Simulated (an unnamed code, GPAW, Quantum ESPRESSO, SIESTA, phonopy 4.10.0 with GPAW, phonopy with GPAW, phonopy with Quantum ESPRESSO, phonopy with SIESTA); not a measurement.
# BaPbSe3 (Pm-3m): modes at Γ in several programs, part 2 of 3

Aim: the zone-centre modes of BaPbSe3 (Pm-3m) from the forces on displaced atoms, in more than one program.

Quantum ESPRESSO 7.5; DFT LDA, scalar-relativistic, plane waves, JTH PAW pseudopotentials (first level; the others are named where they enter).

So far, highest optical zone-centre mode (no LO-TO term) (cm⁻¹): step 5 (from forces to phonons, Quantum ESPRESSO LDA (own cell)) 211.

The structure was built from a prototype and need not be the compound's stable phase.

## 7. Forces on displaced atoms, GPAW LDA (own cell)

Level of this step: DFT LDA, scalar-relativistic, plane waves, GPAW PAW setups (GPAW).

Contents of forces.py:

```python
import os
import numpy as np
from ase.io import read, write
from gpaw import GPAW, PW, FermiDirac
from glob import glob
from ase.parallel import parprint, world

def calculator(label):
    return GPAW(mode=PW(500), xc='LDA', kpts={'size': (8, 8, 8), 'gamma': True}, occupations=FermiDirac(0.1),
                convergence={'forces': 1e-4, 'density': 1e-7}, maxiter=200, txt=label + '.txt')

forces = []
for name in sorted(glob('POSCAR-*')):
    atoms = read(name, format='vasp')
    atoms.calc = calculator(name.replace('POSCAR', 'disp'))
    forces.append(atoms.get_forces())
    parprint(name, 'energy', round(atoms.get_potential_energy(), 6), 'eV  largest force', round(float(abs(forces[-1]).max()), 5), 'eV/A', flush=True)
if world.rank == 0:
    np.save('forces.npy', np.array(forces))
```

Contents of POSCAR:

```
Ba Pb Se
 1.0000000000000000
     5.3418161000000000    0.0000000000000000    0.0000000000000000
     0.0000000000000000    5.3418161000000000    0.0000000000000000
     0.0000000000000000    0.0000000000000000    5.3418161000000000
 Ba  Pb  Se 
   1   1   3
Direct
  0.0000000000000000  0.0000000000000000  0.0000000000000000
  0.5000000000000000  0.5000000000000000  0.5000000000000000
  0.5000000000000000  0.5000000000000000  0.0000000000000000
  0.5000000000000000  0.0000000000000000  0.5000000000000000
  0.0000000000000000  0.5000000000000000  0.5000000000000000
```

Contents of displace.py:

```python
import phonopy
from phonopy.interface.calculator import read_crystal_structure, write_supercells_with_displacements

cell, info = read_crystal_structure('POSCAR', interface_mode='vasp')
ph = phonopy.Phonopy(cell, supercell_matrix=[1, 1, 1], primitive_matrix='P')
ph.generate_displacements(distance=0.02)
write_supercells_with_displacements('vasp', ph.supercell, ph.supercells_with_displacements)
ph.save('phonopy_disp.yaml')
print(len(ph.supercells_with_displacements), 'displaced supercells of', len(ph.supercell), 'atoms')
```

Run with:

```console
$ python displace.py
$ mpirun -n 4 gpaw python forces.py
```

What it wrote:

```text
POSCAR-001 energy -22.661548 eV  largest force 0.00612 eV/A
POSCAR-002 energy -22.660334 eV  largest force 0.1618 eV/A
POSCAR-003 energy -22.660547 eV  largest force 0.14469 eV/A
```

Worked out from the results:

| Item | Value |
| --- | --- |
| net force left over, by displaced cell | 0, 2.00e-5, 2.00e-5 eV/Å |

The largest force components lie between 0.0061 and 0.16 eV/Å.

## 8. From forces to phonons, GPAW LDA (own cell)

Contents of phonons.py:

```python
import numpy as np
import phonopy

ph = phonopy.load('phonopy_disp.yaml', produce_fc=False, is_nac=False)
f = np.load('forces.npy')
ph.forces = f - f.mean(axis=1, keepdims=True)
ph.produce_force_constants()
ph.symmetrize_force_constants()
ph.run_qpoints([[0, 0, 0]])
print('THz', np.round(ph.qpoints.frequencies[0], 3))
ph.set_irreps([0, 0, 0], degeneracy_tolerance=0.05)
ph.show_irreps()
```

Run with:

```console
$ python phonons.py
```

What it wrote:

```text
THz [-1.764 -1.764 -1.764 -1.417 -1.417 -1.417 -0.     0.     0.     0.422
  0.422  0.422  6.308  6.308  6.308]

-------------------------------
  Irreducible representations
-------------------------------
q-point: [0. 0. 0.]
Point group: m-3m
Point group at q-point: m-3m

Original rotation matrices:

     1         2         3         4         5         6
 --------  --------  --------  --------  --------  --------
  1  0  0  -1  0  0   0 -1  0   0  1  0  -1  0  0   1  0  0
  0  1  0   0 -1  0   1  0  0  -1  0  0   0 -1  0   0  1  0
  0  0  1   0  0 -1   0  0  1   0  0 -1   0  0  1   0  0 -1

     7         8         9        10        11        12
 --------  --------  --------  --------  --------  --------
  0  1  0   0 -1  0   1  0  0  -1  0  0   0 -1  0   0  1  0
 -1  0  0   1  0  0   0 -1  0   0  1  0  -1  0  0   1  0  0
  0  0  1   0  0 -1   0  0 -1   0  0  1   0  0 -1   0  0  1

    13        14        15        16        17        18
 --------  --------  --------  --------  --------  --------
 -1  0  0   1  0  0   0  1  0   0 -1  0   0  0  1   0  0 -1
  0  1  0   0 -1  0   1  0  0  -1  0  0   1  0  0  -1  0  0
  0  0 -1   0  0  1   0  0 -1   0  0  1   0  1  0   0 -1  0

    19        20        21        22        23        24
 --------  --------  --------  --------  --------  --------
  0  0  1   0  0 -1   0  0  1   0  0 -1   0  0  1   0  0 -1
  0 -1  0   0  1  0  -1  0  0   1  0  0   0  1  0   0 -1  0
  1  0  0  -1  0  0   0 -1  0   0  1  0  -1  0  0   1  0  0

    25        26        27        28        29        30
 --------  --------  --------  --------  --------  --------
  0  0 -1   0  0  1   0  0 -1   0  0  1   0  0 -1   0  0  1
  1  0  0  -1  0  0   0 -1  0   0  1  0  -1  0  0   1  0  0
  0 -1  0   0  1  0  -1  0  0   1  0  0   0  1  0   0 -1  0

    31        32        33        34        35        36
 --------  --------  --------  --------  --------  --------
  0  0 -1   0  0  1   0  1  0   0 -1  0   1  0  0  -1  0  0
[...]
37        38        39        40        41        42
 --------  --------  --------  --------  --------  --------
[...]
43        44        45        46        47        48
 --------  --------  --------  --------  --------  --------
[...]
Transformation matrix:

 1.000  0.000  0.000
 0.000  1.000  0.000
 0.000  0.000  1.000

Rotation matrices after transformation matrix:

     E         i        C4        S4       C4^2       sgh
 --------  --------  --------  --------  --------  --------
[...]
C4        S4       C4^2       sgh       C2        sgd
 --------  --------  --------  --------  --------  --------
[...]
C4^2       sgh       C2        sgd       C3        S6
 --------  --------  --------  --------  --------  --------
[...]
C2        sgd       C3        S6        C4        S4
 --------  --------  --------  --------  --------  --------
[...]
C3        S6        C2        sgd       C3        S6
 --------  --------  --------  --------  --------  --------
[...]
C4        S4        C3        S6        C4        S4
 --------  --------  --------  --------  --------  --------
[...]
0  1  0   0 -1  0   0  0  1   0  0 -1   0  0  1   0  0 -1
  1  0  0  -1  0  0   1  0  0  -1  0  0   0 -1  0   0  1  0

    C3        S6        C2        sgd       C3        S6
 --------  --------  --------  --------  --------  --------
  0 -1  0   0  1  0  -1  0  0   1  0  0   0 -1  0   0  1  0
  0  0  1   0  0 -1   0  0  1   0  0 -1   0  0 -1   0  0  1
 -1  0  0   1  0  0   0  1  0   0 -1  0   1  0  0  -1  0  0

    C2        sgd       C3        S6        C4        S4
 --------  --------  --------  --------  --------  --------
 -1  0  0   1  0  0   0  1  0   0 -1  0   1  0  0  -1  0  0
  0  0 -1   0  0  1   0  0 -1   0  0  1   0  0 -1   0  0  1
  0 -1  0   0  1  0  -1  0  0   1  0  0   0  1  0   0 -1  0

Character table:

  1 (  -1.764): T1u
    ( 3,   0.0) ( 3, 180.0) ( 1,   0.0) ( 1, 180.0) ( 1, 180.0) ( 1,   0.0)
    ( 1,   0.0) ( 1, 180.0) ( 1, 180.0) ( 1,   0.0) ( 1, 180.0) ( 1,   0.0)
    ( 1, 180.0) ( 1,   0.0) ( 1, 180.0) ( 1,   0.0) ( 0,   0.0) ( 0,   0.0)
    ( 1, 180.0) ( 1,   0.0) ( 0,   0.0) ( 0,   0.0) ( 1,   0.0) ( 1, 180.0)
    ( 0,   0.0) ( 0,   0.0) ( 1, 180.0) ( 1,   0.0) ( 0,   0.0) ( 0,   0.0)
    ( 1,   0.0) ( 1, 180.0) ( 0,   0.0) ( 0,   0.0) ( 1,   0.0) ( 1, 180.0)
    ( 0,   0.0) ( 0,   0.0) ( 1, 180.0) ( 1,   0.0) ( 0,   0.0) ( 0,   0.0)
    ( 1, 180.0) ( 1,   0.0) ( 0,   0.0) ( 0,   0.0) ( 1,   0.0) ( 1, 180.0)

  4 (  -1.417): T2u
    ( 3,   0.0) ( 3, 180.0) ( 1, 180.0) ( 1,   0.0) ( 1, 180.0) ( 1,   0.0)
    ( 1, 180.0) ( 1,   0.0) ( 1, 180.0) ( 1,   0.0) ( 1,   0.0) ( 1, 180.0)
    ( 1, 180.0) ( 1,   0.0) ( 1,   0.0) ( 1, 180.0) ( 0,   0.0) ( 0,   0.0)
    ( 1,   0.0) ( 1, 180.0) ( 0,   0.0) ( 0,   0.0) ( 1, 180.0) ( 1,   0.0)
    ( 0,   0.0) ( 0,   0.0) ( 1,   0.0) ( 1, 180.0) ( 0,   0.0) ( 0,   0.0)
    ( 1, 180.0) ( 1,   0.0) ( 0,   0.0) ( 0,   0.0) ( 1, 180.0) ( 1,   0.0)
    ( 0,   0.0) ( 0,   0.0) ( 1,   0.0) ( 1, 180.0) ( 0,   0.0) ( 0,   0.0)
    ( 1,   0.0) ( 1, 180.0) ( 0,   0.0) ( 0,   0.0) ( 1, 180.0) ( 1,   0.0)

  7 (  -0.000): T1u
[...]
10 (   0.422): T1u
[...]
13 (   6.308): T1u
    ( 3,   0.0) ( 3, 180.0) ( 1,   0.0) ( 1, 180.0) ( 1, 180.0) ( 1,   0.0)
    ( 1,   0.0) ( 1, 180.0) ( 1, 180.0) ( 1,   0.0) ( 1, 180.0) ( 1,   0.0)
    ( 1, 180.0) ( 1,   0.0) ( 1, 180.0) ( 1,   0.0) ( 0,   0.0) ( 0,   0.0)
    ( 1, 180.0) ( 1,   0.0) ( 0,   0.0) ( 0,   0.0) ( 1,   0.0) ( 1, 180.0)
    ( 0,   0.0) ( 0,   0.0) ( 1, 180.0) ( 1,   0.0) ( 0,   0.0) ( 0,   0.0)
    ( 1,   0.0) ( 1, 180.0) ( 0,   0.0) ( 0,   0.0) ( 1,   0.0) ( 1, 180.0)
    ( 0,   0.0) ( 0,   0.0) ( 1, 180.0) ( 1,   0.0) ( 0,   0.0) ( 0,   0.0)
    ( 1, 180.0) ( 1,   0.0) ( 0,   0.0) ( 0,   0.0) ( 1,   0.0) ( 1, 180.0)
```

Numbers from this step:

| Property | Result |
| --- | --- |
| highest optical zone-centre mode (no LO-TO term) | 210.4 cm⁻¹ |
| lowest optical zone-centre mode | -58.84 cm⁻¹ |

No LO-TO term; unit eigenvectors of the mass-weighted matrix. Modes at Γ, with each element's share of the kinetic energy (negative means imaginary):

```csv
mode,frequency (cm⁻¹),symmetry,Ba %,Pb %,Se %
1,-58.8,T1u,14,15,71
2,-58.8,T1u,14,15,71
3,-58.8,T1u,14,15,71
4,-47.2,T2u,0,0,100
5,-47.2,T2u,0,0,100
6,-47.2,T2u,0,0,100
7,0.0,T1u,24,36,41
8,0.0,T1u,24,36,41
9,0.0,T1u,24,36,41
10,14.1,T1u,63,30,7
11,14.1,T1u,63,30,7
12,14.1,T1u,63,30,7
13,210.4,T1u,0,19,81
14,210.4,T1u,0,19,81
15,210.4,T1u,0,19,81
```

The highest optical mode goes from 210.9 cm⁻¹ in the first level to 210.4 cm⁻¹, in a cell 0.3 % smaller.

## 9. The two compared: Quantum ESPRESSO LDA JTH PAW 40 (own cell) and GPAW LDA 500 (own cell)

Modes are matched by rank at each shared wavevector, so modes of unlike symmetry can be paired where their order differs.

Numbers from this step:

| Property | Result |
| --- | --- |
| root-mean-square difference | 1.11 cm⁻¹ |
| largest difference | 2.01 cm⁻¹ |

Mode numbers are those of the first run; the acoustic modes at Γ are left out. Frequencies side by side, by row:

| q (reciprocal lattice) | mode | Quantum ESPRESSO LDA JTH PAW 40 (own cell) (cm⁻¹) | GPAW LDA 500 (own cell) (cm⁻¹) |
| --- | --- | --- | --- |
| 0 0 0 | 1 | -59.55 | -58.84 |
| 0 0 0 | 2 | -59.55 | -58.84 |
| 0 0 0 | 3 | -59.55 | -58.84 |
| 0 0 0 | 4 | -47.56 | -47.25 |
| 0 0 0 | 5 | -47.56 | -47.25 |
| 0 0 0 | 6 | -47.56 | -47.25 |
| 0 0 0 | 10 | 12.06 | 14.07 |
| 0 0 0 | 11 | 12.06 | 14.07 |
| 0 0 0 | 12 | 12.06 | 14.07 |
| 0 0 0 | 13 | 210.9 | 210.4 |
| 0 0 0 | 14 | 210.9 | 210.4 |
| 0 0 0 | 15 | 210.9 | 210.4 |

The largest difference on the solved modes is 2.0 cm⁻¹, 0.95 % of the first level's highest frequency.

## 10. Relaxing the cell, SIESTA LDA DZP

A level has its own equilibrium cell, which is sought here; levels that aren't relaxed below take the first one's cell. Strictly confined atomic orbitals (DZP) keep the basis small; forces then carry an error of the basis and a ripple from the real-space grid.

This step: DFT LDA, numerical atomic orbitals (DZP), PseudoDojo norm-conserving pseudopotentials converted to PSML (SIESTA 5.4.2).

Contents of relax.py:

```python
import os
import numpy as np
from ase.io import read, write
from ase.units import Rydberg
from ase.calculators.siesta import Siesta
from ase.calculators.siesta.parameters import Species
from ase.constraints import FixSymmetry
from ase.optimize import BFGS
from ase.filters import FrechetCellFilter

def calculator(label):
    return Siesta(label='siesta', directory=label, command='mpirun -n 4 siesta < PREFIX.fdf > PREFIX.out', xc='PW92', basis_set='DZP',
                  energy_shift=0.01 * Rydberg, mesh_cutoff=800 * Rydberg, spin='non-polarized', pseudo_path=os.path.abspath('pseudo'), symlink_pseudos=True,
                  species=[Species(symbol=e, basis_set='DZP', pseudopotential=e + '.psml') for e in ['Ba', 'Pb', 'Se']],
                  fdf_arguments={'kgrid.MonkhorstPack': ['8 0 0 0.0', '0 8 0 0.0', '0 0 8 0.0'], 'SCF.DM.Tolerance': 1e-6, 'MaxSCFIterations': 200, 'SCF.MustConverge': True,
                                 'ElectronicTemperature': '0.1 eV', 'SCF.Mixer.Weight': 0.2, 'SCF.Mixer.History': 8, 'Diag.ParallelOverK': True,
                                 'Grid.CellSampling': ['0.5 0.5 0.0', '0.5 0.0 0.5', '0.0 0.5 0.5']})

atoms = read('POSCAR')
atoms.set_constraint(FixSymmetry(atoms, symprec=1e-3))
atoms.calc = calculator('relax')
opt = BFGS(FrechetCellFilter(atoms), trajectory='relax.traj')
if not opt.run(fmax=0.002, steps=80):
    raise RuntimeError('relaxation not converged')
print('cell', atoms.cell.cellpar().round(4), 'volume per atom', round(atoms.get_volume() / len(atoms), 4))
```

Contents of POSCAR:

```
Ba Pb Se
 1.0000000000000000
     5.3479264999999998    0.0000000000000000    0.0000000000000000
     0.0000000000000000    5.3479264999999998    0.0000000000000000
     0.0000000000000000    0.0000000000000000    5.3479264999999998
 Ba  Pb  Se 
   1   1   3
Direct
  0.0000000000000000  0.0000000000000000  0.0000000000000000
  0.5000000000000000  0.5000000000000000  0.5000000000000000
  0.5000000000000000  0.5000000000000000  0.0000000000000000
  0.5000000000000000  0.0000000000000000  0.5000000000000000
  0.0000000000000000  0.5000000000000000  0.5000000000000000
```

Run with:

```console
$ python relax.py
```

What it wrote:

```text
[clock times left out]
Step          Energy          fmax
BFGS:    0   -12567.009696        0.261000
BFGS:    1   -12567.012484        0.238696
BFGS:    2   -12567.027207        0.010403
BFGS:    3   -12567.027230        0.000349
cell [ 5.3968  5.3968  5.3968 90.     90.     90.    ] volume per atom 31.4362
```

Relaxation path:

```
step  energy less that of the first step (eV)  volume (Å³)
   1                                   0.0000       152.95
   2                                  -0.0028       153.29
   3                                  -0.0175       157.01
   4                                  -0.0175       157.18
```

```csv
"conventional cell, symmetrised",before,after,change
a (Å),5.348,5.397,+0.9 %
b (Å),5.348,5.397,+0.9 %
c (Å),5.348,5.397,+0.9 %
volume (Å³/atom),30.59,31.44,+2.8 %
```

Final coordinates:

```
CELL_PARAMETERS angstrom
5.39676 0.00000 0.00000
0.00000 5.39676 0.00000
0.00000 0.00000 5.39676
ATOMIC_POSITIONS crystal
Ba 0.00000 0.00000 0.00000
Pb 0.50000 0.50000 0.50000
Se 0.50000 0.50000 0.00000
Se 0.50000 0.00000 0.50000
Se 0.00000 0.50000 0.50000
```

Worked out from the results:

- volume per atom: 31.44 Å³

Its volume is 2.8 % above that of the first level.

## 11. Displaced cells, SIESTA LDA DZP (own cell)

Contents of forces.py:

```python
import os
import numpy as np
from ase.io import read, write
from ase.units import Rydberg
from ase.calculators.siesta import Siesta
from ase.calculators.siesta.parameters import Species
from glob import glob

def calculator(label):
    return Siesta(label='siesta', directory=label, command='mpirun -n 4 siesta < PREFIX.fdf > PREFIX.out', xc='PW92', basis_set='DZP',
                  energy_shift=0.01 * Rydberg, mesh_cutoff=800 * Rydberg, spin='non-polarized', pseudo_path=os.path.abspath('pseudo'), symlink_pseudos=True,
                  species=[Species(symbol=e, basis_set='DZP', pseudopotential=e + '.psml') for e in ['Ba', 'Pb', 'Se']],
                  fdf_arguments={'kgrid.MonkhorstPack': ['8 0 0 0.0', '0 8 0 0.0', '0 0 8 0.0'], 'SCF.DM.Tolerance': 1e-6, 'MaxSCFIterations': 200, 'SCF.MustConverge': True,
                                 'ElectronicTemperature': '0.1 eV', 'SCF.Mixer.Weight': 0.2, 'SCF.Mixer.History': 8, 'Diag.ParallelOverK': True,
                                 'Grid.CellSampling': ['0.5 0.5 0.0', '0.5 0.0 0.5', '0.0 0.5 0.5']})

forces = []
for name in sorted(glob('POSCAR-*')):
    atoms = read(name, format='vasp')
    atoms.calc = calculator(name.replace('POSCAR', 'disp'))
    forces.append(atoms.get_forces())
    print(name, 'energy', round(atoms.get_potential_energy(), 6), 'eV  largest force', round(float(abs(forces[-1]).max()), 5), 'eV/A', flush=True)
np.save('forces.npy', np.array(forces))
```

Contents of POSCAR:

```
Ba Pb Se
 1.0000000000000000
     5.3967604999999992    0.0000000000000000    0.0000000000000000
     0.0000000000000000    5.3967604999999992    0.0000000000000000
     0.0000000000000000    0.0000000000000000    5.3967604999999992
 Ba  Pb  Se 
   1   1   3
Direct
  0.0000000000000000  0.0000000000000000  0.0000000000000000
  0.5000000000000000  0.5000000000000000  0.5000000000000000
  0.5000000000000000  0.5000000000000000  0.0000000000000000
  0.5000000000000000  0.0000000000000000  0.5000000000000000
  0.0000000000000000  0.5000000000000000  0.5000000000000000
```

displace.py is that of step 7.

Run with:

```console
$ python displace.py
$ python forces.py
```

What it wrote:

```text
POSCAR-001 energy -12566.925422 eV  largest force 0.0029 eV/A
POSCAR-002 energy -12566.924221 eV  largest force 0.17622 eV/A
POSCAR-003 energy -12566.924373 eV  largest force 0.15813 eV/A
```

Hardware: 4 MPI ranks.

Worked out from the results:

- net force left over, by displaced cell: 1.40e-4, 8.00e-5, 3.00e-5 eV/Å

The largest force components lie between 0.0029 and 0.18 eV/Å; forces this small want a tight SCF.

(Continued in part 3 of 3.)

[Host names and launcher messages were left out of these logs when they were recorded.]

[Logs are printed without paths, hosts, clocks, repeated set-up lines and the standing remarks that a program may print on its own settings, such as how far it seeks lower states.]

[Hosts, paths, dates, database ids (printed as entryN), source tags and the programs' standing remarks are cut or masked in the printed files.]
